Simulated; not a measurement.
**3-layer In2O2 (AB) in a perpendicular field**

What dipole does a perpendicular field induce in the 3-layer In2O2 (AB)? A positive field points along +c.

Program: an electronic-structure code. Level of theory: plane-wave DFT, PBE-D3(BJ), built-in PAW, in the first sound run; inputs show where later runs differ. Results are calculated unless marked as measured.

### Step 1. The starting structure

The cell holds 12 atoms: 6 O and 6 In. Its edges and angles: a = 3.292 Å, b = 3.292 Å, c = 70.621 Å, α = 90.0°, β = 90.0°, γ = 120.0°. Regions: layer 1: In2O2, 4 atoms (2 O and 2 In); layer 2: In2O2, 4 atoms (2 O and 2 In); layer 3: In2O2, 4 atoms (2 O and 2 In). Vacuum lies along c.

### Step 2. Relaxing the slab

The starting cell is a guess, so the in-plane lattice and the atoms are relaxed first, with the slab cut off from its images along the normal.

input.yaml

```yaml
crystal:
  lattice:
    - [3.2916, 0.0, 0.0]
    - [-1.6458, 2.8506092191, 0.0]
    - [0.0, 0.0, 70.6209120433]
  atoms:
    - { symbol: O, position: [0.3333333333, 0.6666666667, 0.3596668361] }
    - { symbol: In, position: [0.0, 0.0, 0.372649091] }
    - { symbol: In, position: [0.0, 0.0, 0.412863808] }
    - { symbol: O, position: [0.3333333333, 0.6666666667, 0.4258460629] }
    - { symbol: O, position: [0.6666666667, 0.3333333333, 0.4669103867] }
    - { symbol: In, position: [0.3333333333, 0.6666666667, 0.4798926414] }
    - { symbol: In, position: [0.3333333333, 0.6666666667, 0.5201073586] }
    - { symbol: O, position: [0.6666666667, 0.3333333333, 0.5330896133] }
    - { symbol: O, position: [0.3333333333, 0.6666666667, 0.5741539371] }
    - { symbol: In, position: [0.0, 0.0, 0.587136192] }
    - { symbol: In, position: [0.0, 0.0, 0.627350909] }
    - { symbol: O, position: [0.3333333333, 0.6666666667, 0.6403331639] }
  periodic: [true, true, false]
kpoints:
  mp_grid: { grid: [12, 12, 1] }
hamiltonian:
  xc: pbe
  dispersion: d3bj
scf:
  occupations: { method: fermi_dirac, width: 0.05 }
  convergence: { dr2_threshold: 1.0e-09 }
relax:
  f_tol: 0.004
  max_steps: 90
  cell: {}
output:
  write_potential: true
  write_density: true
  volumetric_format: npy
```

Launch:

```
$ dft run input.yaml --threads 4 --pin off --max-ram 12288MiB --backend cpu --events-out ev --progress --plain --runs-dir out
```

Numbers of over 12 decimals in the logs are rounded to 6 here.

What it wrote:

```text
Warning: relax.cell: scf.convergence.dr2_threshold = 1e-9 eV is looser than the 1.34939594982e-10 eV advised for a relaxation that steers and ends on the stress (1e-10 eV for each atom of the cell: 12, times the square of relax.cell.stress_2d_tol = 0.05 N/m over 29.8 Å (the atoms' height at the walk's start and 5 Å past either face), 1.677e-2 GPa, over a crystal's default 0.05). What an SCF threshold leaves in a stress goes as its square root, and in the free energy as the threshold itself, and one threshold admits the most on a small cell: [figures from the program's tests cut] Set scf.convergence.dr2_threshold to 1.34939594982e-10 eV or tighter. [rest of the remark cut]
Engine: dft, aarch64-unknown-linux-gnu
Pseudopotentials: kind: paw
Pseudopotential: O, paw, valence charge 6, recommended cutoff 420 eV (normal), O.paw
Pseudopotential: In, paw, valence charge 13, recommended cutoff 420 eV (normal), In.paw
Functional definition: PBE
  parameter kappa = 0.804
  parameter beta = 0.066725
  exchange = pbe_x(kappa = kappa, mu = beta*pi^2/3)
  correlation = pbe_c(beta = beta)
Crystal: 12 atoms, lattice volume = 662.641 Å³
Basis set: ecut = 420 eV, 13221 PW (Γ), exchange–correlation on 48×48×960 points (8 copies of the dense FFT grid, shifted against one another)
Bands: 69, of which v1, the nominal top of the filled ones, is band 57 counted from 1 (56 counted from 0)
Symmetry: 12 space group operations
Space group: P-6m2 (ITA 187), of the structure as read, at distance tolerance 8.7e-5 Å
k-points: 19 of 144 (time reversal used)
Non-local potential: O, projectors of the file, l = 0: 2, l = 1: 2, l = 2: 1
Non-local potential: In, projectors of the file, l = 0: 2, l = 1: 2, l = 2: 2, l = 3: 2
PAW form: soft (Blöchl's): semilocal exchange-correlation on the pseudo side does not see the compensation charge
PAW one-centre angular grid: O, 110 points (default); XC on 64 Gauss nodes
PAW one-centre angular grid: In, 590 points (default); XC on 64 Gauss nodes
Initial density: superposition of atomic densities (neutral atoms: chi_scale 0, normalization atom), corrected by the library's trained network
Initial wavefunctions: pseudopotential atomic-orbital guess
Functional: x = pbe(κ = 0.804, μ = 0.219515), c = pbe(β = 0.066725)
SCF iter   1: F=—  HF=-36991.502500 eV  |F-HF|=—  |Δ(HF+E_count)|=         —  Δρ=4.50e-3  dr2=2.22e-1  ethr=1.77e-3  ⟨swp⟩=11.5  Hψ=8008  notcnv=0  defer=20
preconditioner: auto → Resta (q_TF=auto, 2.035 Å⁻¹)  ε∞=2.1  [insulator: Δε(μ)=0.620 eV  Ē_g=14.969 eV  σ=0.050 eV  W_gap=0.99  n_scr=44 (ndim 8)  ℏωp=15.4 eV  f_vac=0.681  D(μ)=0.00/eV (n_scr^D=0)  ε∞_Penn≈2.1  vacuum switching on, ρ_ref=1.6e-2 e/Å³]
SCF iter   2: F=—  HF=-36991.482083 eV  |F-HF|=—  |Δ(HF+E_count)|=   2.04e-2  Δρ=4.01e-3  dr2=1.12e-1  ethr=1.95e-4  ⟨swp⟩=4.4  Hψ=3261  notcnv=0  defer=91
SCF iter   3: F=—  HF=-36991.461508 eV  |F-HF|=—  |Δ(HF+E_count)|=   2.06e-2  Δρ=9.54e-4  dr2=7.19e-3  ethr=9.79e-5  ⟨swp⟩=3.3  Hψ=2731  notcnv=0  defer=91
SCF iter   4: F=—  HF=-36991.462964 eV  |F-HF|=—  |Δ(HF+E_count)|=   1.46e-3  Δρ=1.01e-3  dr2=2.00e-2  ethr=6.31e-6  ⟨swp⟩=3.3  Hψ=2895  notcnv=0  defer=91
SCF iter   5: F=—  HF=-36991.461400 eV  |F-HF|=—  |Δ(HF+E_count)|=   1.56e-3  Δρ=1.18e-4  dr2=9.73e-5  ethr=6.31e-6  ⟨swp⟩=2.3  Hψ=1623  notcnv=0  defer=91
SCF iter   6: F=—  HF=-36991.461543 eV  |F-HF|=—  |Δ(HF+E_count)|=   1.43e-4  Δρ=6.96e-5  dr2=2.72e-5  ethr=8.54e-8  ⟨swp⟩=3.4  Hψ=3294  notcnv=0  defer=91
SCF iter   7: F=—  HF=-36991.461543 eV  |F-HF|=—  |Δ(HF+E_count)|=   3.07e-7  Δρ=2.33e-5  dr2=3.19e-6  ethr=2.38e-8  ⟨swp⟩=3.5  Hψ=2754  notcnv=0  defer=91
SCF iter   8: F=—  HF=-36991.461406 eV  |F-HF|=—  |Δ(HF+E_count)|=   1.37e-4  Δρ=1.02e-5  dr2=8.40e-7  ethr=2.80e-9  ⟨swp⟩=3.4  Hψ=2930  notcnv=0  defer=95
SCF iter   9: F=—  HF=-36991.461406 eV  |F-HF|=—  |Δ(HF+E_count)|=   6.24e-8  Δρ=3.57e-6  dr2=9.02e-8  ethr=7.37e-10  ⟨swp⟩=2.9  Hψ=2338  notcnv=0  defer=95
SCF iter  10: F=—  HF=-36991.461406 eV  |F-HF|=—  |Δ(HF+E_count)|=   4.87e-8  Δρ=1.32e-6  dr2=7.99e-9  ethr=7.91e-11  ⟨swp⟩=3.3  Hψ=2591  notcnv=0  defer=95
SCF iter  11: F=—  HF=-36991.461406 eV  |F-HF|=—  |Δ(HF+E_count)|=   4.13e-8  Δρ=4.33e-7  dr2=1.13e-9  ethr=7.01e-12  ⟨swp⟩=3.1  Hψ=2828  notcnv=0  defer=95
SCF iter  12: F=-36991.461406 eV  HF=-36991.461406 eV  |F-HF|=1.31e-10  |Δ(HF+E_count)|=   1.31e-9  Δρ=1.11e-7  dr2=7.19e-11  ethr=1.00e-12  ⟨swp⟩=10.7  Hψ=9828  notcnv=0
SCF 1 converged in 12 iterations: F = -36991.461406 eV  dr2 = 7.19e-11
  greatest PAW one-centre occupation: 0.984 electrons in one spin orbital (limit 2), on the In atom at site 9 (counted from 0), in its partial waves of l = 2
relax step   1: F+E_penalty+E_count = -36991.46140628 eV  Δ(F+E_penalty+E_count) = +0.000e0 eV  max|allowed force component| = 2.636e-1 eV/Å  Δτ_max = 0.0000 Å  P = +16.778 N/m  Ω = 662.641 Å³  fix = [c, alpha, beta]  reactions: c +0.000 N/m  (12 SCF iters, accepted)
Crystal: 12 atoms, lattice volume = 724.380 Å³
Basis set: ecut = 420 eV, 14085 PW (Γ), exchange–correlation on 48×48×960 points (8 copies of the dense FFT grid, shifted against one another)
Initial density: handed on by an earlier stage of this run
Initial wavefunctions: those handed on with the density
iter 1 solved again at ethr=5.90e-4 eV; its pass at ethr=3.10e-3 eV (dr2=6.72e-1 eV) is discarded
SCF iter   1: F=—  HF=-36992.028646 eV  |F-HF|=—  |Δ(HF+E_count)|=         —  Δρ=8.32e-3  dr2=6.61e-1  ethr=5.90e-4  ⟨swp⟩=3.3  Hψ=9334  notcnv=0
preconditioner: auto → LDOS  [insulator: Δε(μ)=0.329 eV  Ē_g=14.752 eV  σ=0.050 eV  W_gap=0.78  n_scr=44 (ndim 8)  ℏωp=14.7 eV  f_vac=0.688  D(μ)=0.27/eV (n_scr^D=4)  ε∞_Penn≈2.0  β→1.0]
SCF iter   2: F=—  HF=-36992.307857 eV  |F-HF|=—  |Δ(HF+E_count)|=   2.79e-1  Δρ=1.14e-2  dr2=2.38e0  ethr=5.80e-4  ⟨swp⟩=4.8  Hψ=3828  notcnv=0  defer=51  recentre
SCF iter   3: F=—  HF=-36991.876795 eV  |F-HF|=—  |Δ(HF+E_count)|=   4.31e-1  Δρ=3.33e-3  dr2=9.54e-2  ethr=5.80e-4  ⟨swp⟩=4.5  Hψ=3146  notcnv=0  defer=90
SCF iter   4: F=—  HF=-36991.864139 eV  |F-HF|=—  |Δ(HF+E_count)|=   1.27e-2  Δρ=1.61e-3  dr2=4.48e-2  ethr=8.37e-5  ⟨swp⟩=3.3  Hψ=2991  notcnv=0  defer=85
SCF iter   5: F=—  HF=-36991.860027 eV  |F-HF|=—  |Δ(HF+E_count)|=   4.11e-3  Δρ=5.25e-4  dr2=3.30e-3  ethr=3.93e-5  ⟨swp⟩=2.2  Hψ=1629  notcnv=0  defer=85
SCF iter   6: F=—  HF=-36991.859941 eV  |F-HF|=—  |Δ(HF+E_count)|=   8.59e-5  Δρ=1.74e-4  dr2=1.77e-4  ethr=2.89e-6  ⟨swp⟩=3.1  Hψ=2570  notcnv=0  defer=85
[...]
relax step  17: F+E_penalty+E_count = -36992.25305380 eV  Δ(F+E_penalty+E_count) = -1.687e-4 eV  max|allowed force component| = 1.490e-3 eV/Å  Δτ_max = 0.0021 Å  P = -0.005 N/m  Ω = 743.308 Å³  energy of the carried Pulay correction = -6.173e-3 eV  fix = [c, alpha, beta]  reactions: c -0.000 N/m  (8 SCF iters, accepted)
iter 1 solved again at ethr=2.43e-7 eV; its pass at ethr=3.10e-3 eV (dr2=2.77e-4 eV) is discarded
SCF iter   1: F=—  HF=-36992.258094 eV  |F-HF|=—  |Δ(HF+E_count)|=         —  Δρ=5.39e-5  dr2=2.20e-6  ethr=2.43e-7  ⟨swp⟩=5.8  Hψ=13155  notcnv=0
preconditioner: auto → LDOS  [metal: Δε(μ)=0.064 eV  Ē_g=14.768 eV  σ=0.050 eV  W_gap=0.31  n_scr=44 (ndim 8)  ℏωp=14.5 eV  f_vac=0.720  D(μ)=1.43/eV (n_scr^D=12)  β→1.0]
SCF iter   2: F=—  HF=-36992.259258 eV  |F-HF|=—  |Δ(HF+E_count)|=   1.16e-3  Δρ=2.80e-5  dr2=5.07e-6  ethr=1.93e-9  ⟨swp⟩=3.8  Hψ=3989  notcnv=0  defer=3
SCF iter   3: F=—  HF=-36992.259258 eV  |F-HF|=—  |Δ(HF+E_count)|=   1.70e-7  Δρ=2.28e-5  dr2=4.81e-6  ethr=1.93e-9  ⟨swp⟩=3.2  Hψ=2564  notcnv=0  defer=3
SCF iter   4: F=—  HF=-36992.259255 eV  |F-HF|=—  |Δ(HF+E_count)|=   2.96e-6  Δρ=8.94e-6  dr2=6.69e-7  ethr=1.93e-9  ⟨swp⟩=3.1  Hψ=2001  notcnv=0  defer=3
SCF iter   5: F=—  HF=-36992.259257 eV  |F-HF|=—  |Δ(HF+E_count)|=   2.07e-6  Δρ=2.44e-6  dr2=8.11e-8  ethr=5.87e-10  ⟨swp⟩=3.0  Hψ=2139  notcnv=0  defer=3
SCF iter   6: F=—  HF=-36992.259257 eV  |F-HF|=—  |Δ(HF+E_count)|=   2.29e-7  Δρ=5.46e-7  dr2=3.27e-9  ethr=7.11e-11  ⟨swp⟩=2.7  Hψ=2459  notcnv=0  defer=3
iter 7 met the thresholds in force, and the SCF goes on: an eigenvalue changes by 1.42 meV, over its tolerance of 1.17 meV (output.eigenvalues, Limitations)
SCF iter   7: F=-36992.259257 eV  HF=-36992.259257 eV  |F-HF|=1.36e-8  |Δ(HF+E_count)|=   2.91e-7  Δρ=2.09e-7  dr2=5.39e-10  ethr=1.00e-12  ⟨swp⟩=18.5  Hψ=11730  notcnv=0
iter 8 met the thresholds in force, and the SCF goes on: an eigenvalue changes by 1.57 meV, over its tolerance of 1.04 meV (output.eigenvalues, Limitations)
SCF iter   8: F=-36992.259257 eV  HF=-36992.259257 eV  |F-HF|=1.61e-8  |Δ(HF+E_count)|=   1.22e-9  Δρ=7.09e-8  dr2=9.67e-11  ethr=1.00e-12  ⟨swp⟩=9.3  Hψ=8861  notcnv=0
Mixer restart at iter 8: flushing history
SCF iter   9: F=-36992.259257 eV  HF=-36992.259257 eV  |F-HF|=2.20e-9  |Δ(HF+E_count)|=   1.59e-8  Δρ=1.50e-7  dr2=1.23e-9  ethr=1.00e-12  ⟨swp⟩=2.0  Hψ=2032  notcnv=0  κ⁻¹=1.0e0(r=1)
SCF iter  10: F=-36992.259257 eV  HF=-36992.259257 eV  |F-HF|=1.76e-9  |Δ(HF+E_count)|=  7.28e-11  Δρ=1.19e-7  dr2=7.57e-10  ethr=1.00e-12  ⟨swp⟩=10.4  Hψ=9981  notcnv=0
SCF 18 converged in 10 iterations: F = -36992.259257 eV  dr2 = 7.57e-10
relax step  18: F+E_penalty+E_count = -36992.25925721 eV  Δ(F+E_penalty+E_count) = -6.203e-3 eV  max|allowed force component| = 1.510e-3 eV/Å  Δτ_max = 0.0000 Å  P = +0.023 N/m  Ω = 743.308 Å³  fix = [c, alpha, beta]  reactions: c +0.000 N/m  stress off target by 2.33e-2 N/m on what of the cell is left free  SCF on the basis re-selected at this cell (its energy is not comparable with the rows above)  (10 SCF iters)
basis re-selected at this cell: Δ(F+E_penalty+E_count) = -6.203e-3 eV, ΔP = +0.028 N/m vs the last step (what re-selecting the basis moved, of the pressure what is left beyond the Pulay correction that the steps carried, after the strain that the cell walked since its last selection, with what the two solves' SCF thresholds leave and, on support functions, any second-order correction that the steps lacked; it is no m [...]
WARN: The output density's exchange-correlation potential varies sharply where the density is thin. Do not read a vacuum level from v_tot or v_xc, or from such a field of the output density. On a cell that repeats whose density bears no net charge and no dipole along the vacuum's axis use v_es (v_loc + v_h of the components); under efield.dipole_correction with no amplitude use v_es + v_field, which holds any externa [...]
SCF converged after 10 iterations
an eigenvalue changed by more than its tolerance at an iteration that met the thresholds in force, so the SCF went on 2 times, its first undamped step at iteration 8: the last check found none over its tolerance
Free energy (F): -36992.259257 eV
Harris-Foulkes:  -36992.259257 eV  (|F-HF|=1.76e-9)
Internal energy: -36992.246636 eV  (E = F + TS)
E sigma→0 (E₀):  -36992.252947 eV
Entropy (-TS):   -0.012621 eV (-1.052 meV/atom)
Fermi energy:    -5.783855 eV
--- Per-component energies (eV) ---
  E_band       = -1842.563339
  E_kinetic    = 2505.456195
  E_local      = -1281535.443108  (includes V_loc(G=0)·N_el)
  E_nonlocal   = 2501.751092
  E_hartree    = 638945.639569
  E_xc         = -1728.248294
  E_vxc        = -1153.221134  (∫ρ·V_xc dr)
  E_paw        = -25889.706300  (= ΣΔE_a)
  E_vpaw       = -2052.380916  (= ΣTr[D̂ρ^β])
  E_aug_tail   = 0.014460  (compensation charges beyond the density's cutoff)
  E_ewald      = 628210.586812
  E_disp       = -2.297062  (pairwise vdW)
  E_smearing   = -0.012621  (= −TS)
  E_closure    = -0.000000  (closes the sum)
  Σ components = -36992.259257   (vs F -36992.259257, Δ=0.00e0)
--- Forces (eV/Å), atoms counted from 1 ---
  atom   1  O     -0.00000000     0.00000000    -0.00139592
  atom   2  In     0.00000000     0.00000000     0.00151010
  atom   3  In     0.00000000     0.00000000    -0.00020362
  atom   4  O      0.00000000     0.00000000     0.00098032
  atom   5  O     -0.00000000     0.00000000     0.00091452
  atom   6  In     0.00000000     0.00000000     0.00104024
  atom   7  In    -0.00000000     0.00000000    -0.00104024
  atom   8  O     -0.00000000     0.00000000    -0.00091452
  atom   9  O     -0.00000000     0.00000000    -0.00098032
  atom  10  In    -0.00000000     0.00000000     0.00020362
  atom  11  In    -0.00000000     0.00000000    -0.00151010
  atom  12  O      0.00000000     0.00000000     0.00139592
  max |Σ_I F_I| component: 1.38e-15 eV/Å
--- 2D stress c σ (N/m, compression-positive) ---
        0.023302      -0.000000       0.000000
       -0.000000       0.023302       0.000000
        0.000000       0.000000       0.000000
  P = ½ c Tr σ = 0.0233 N/m
--- Band table (eV; the first three rows and the last of 19) ---
  k-point 0: bands = [... 53 lower, -7.8589, -7.8041, -7.4553, -6.6538, -6.3277, -5.4812, -4.5986, -2.9703, ... 8 higher]
  k-point 1: bands = [... 53 lower, -7.9055, -7.3201, -7.1061, -6.4688, -5.9258, -5.3424, -4.4500, -2.7940, ... 8 higher]
  k-point 2: bands = [... 53 lower, -8.0378, -6.9497, -6.8350, -6.2854, -5.1235, -4.8636, -4.0369, -2.3699, ... 8 higher]
  k-point 18: bands = [... 53 lower, -7.8643, -6.3821, -6.3783, -5.7634, -3.0027, -2.9990, -2.4496, -1.8564, ... 8 higher]
  the weakly bound empty levels are not read free of the cell's end (no_gap_told)
--- Relaxed structure (16 steps of the walk, 14 accepted, 2 SCFs on fresh bases) ---
  F+E_penalty+E_count = -36992.25925721 eV   max|allowed force component| = 1.510e-3 eV/Å   (the final SCF, on the basis selected at the relaxed cell)
  cell:  # Å, volume = 743.3078 Å³
    - [3.486200, 1.0802496022353335e-17, 0]
    - [-1.743100, 3.019138, 0]
    - [0, 0, 70.6209120433]
  atoms:
    - { symbol: O, position: [0.333333, 0.666667, 0.380122] }
    - { symbol: In, position: [-1.9501829729420487e-17, -3.083952846216893e-17, 0.390700] }
    - { symbol: In, position: [-1.951339689890282e-17, -3.0839528462168923e-17, 0.430944] }
    - { symbol: O, position: [0.333333, 0.666667, 0.441769] }
    - { symbol: O, position: [0.666667, 0.333333, 0.470111] }
    - { symbol: In, position: [0.333333, 0.666667, 0.479728] }
    - { symbol: In, position: [0.333333, 0.666667, 0.520272] }
    - { symbol: O, position: [0.666667, 0.333333, 0.529889] }
    - { symbol: O, position: [0.333333, 0.666667, 0.558231] }
    - { symbol: In, position: [-5.158225866954923e-18, -3.0839528462168923e-17, 0.569056] }
    - { symbol: In, position: [-5.169793036437017e-18, -3.083952846216893e-17, 0.609300] }
    - { symbol: O, position: [0.333333, 0.666667, 0.619878] }
```

Wall time 11 min (4 threads of Arm Neoverse V1, shared host); peak memory 1.8 GiB.

The steps of the relaxation:

```
step  energy less that of the first step (eV)  largest force component (eV/Å)  volume (Å³)
   1                                   0.0000                          0.2636       662.64
   2                                  -0.3984                          0.1987       724.38
   3                                  -0.4525                          0.3271       717.82
   4                                  -0.5263                          0.1288       715.60
   5                                  -0.5859                          0.0491       717.28
   6                                  -0.6372                          0.0401       720.24
   7                                  -0.6747                          0.0407       724.11
   8                                  -0.6923                          0.0381       730.57
   9                                  -0.6829                          0.1643       736.34
  10                                  -0.6925                          0.0061       733.33
  11                                  -0.6916                          0.0091       735.17
  12                                  -0.6843                          0.1141       737.42
  13                                  -0.6916                          0.0009       735.16
 14*                                  -0.7923                          0.0032       735.16
  15                                  -0.7868                          0.0766       746.24
  16                                  -0.7915                          0.0316       743.42
  17                                  -0.7916                          0.0015       743.31
 18*                                  -0.7979                          0.0015       743.31
```

Relaxation steps marked * repeat the geometry before them on a plane-wave basis chosen anew for their cell, so energy and pressure can jump there. Relaxation steps 9, 12 were tried and not accepted.

Forces are held to the 12 operations that the run works with; a distortion that breaks them can't arise in this run.

```
cell as run  before  after  change
      a (Å)   3.292  3.486  +5.9 %
      b (Å)   3.292  3.486  +5.9 %
```

The atoms that moved most (Å, along periodic axes as changes of fractional coordinates times the final cell, across vacuum about the mean position):

```
atom     dx     dy      dz  length
  O1  0.000  0.000   1.445   1.445
 O12  0.000  0.000  -1.445   1.445
In10  0.000  0.000  -1.277   1.277
 In3  0.000  0.000   1.277   1.277
 In2  0.000  0.000   1.275   1.275
In11  0.000  0.000  -1.275   1.275
  O9  0.000  0.000  -1.125   1.125
  O4  0.000  0.000   1.125   1.125
```

This step gave:

| Property | Result |
| --- | --- |
| energy at zero smearing | -36992.2529 eV |

The lattice constant a goes from 3.292 to 3.486 Å.

(Continued in part 2 of 4.)

[Logs are printed without paths, hosts, clocks, repeated set-up lines and the standing remarks that a program may print on its own settings, such as how far it seeks lower states.]

[Hosts, paths, dates, database ids (printed as entryN), source tags and the programs' standing remarks are cut or masked in the printed files.]

[Maps of the electrostatic potential energy from the program leave out the sawtooth potential of an applied field or a dipole correction, so their vacuum need not be flat; planar profiles and work functions include it.]
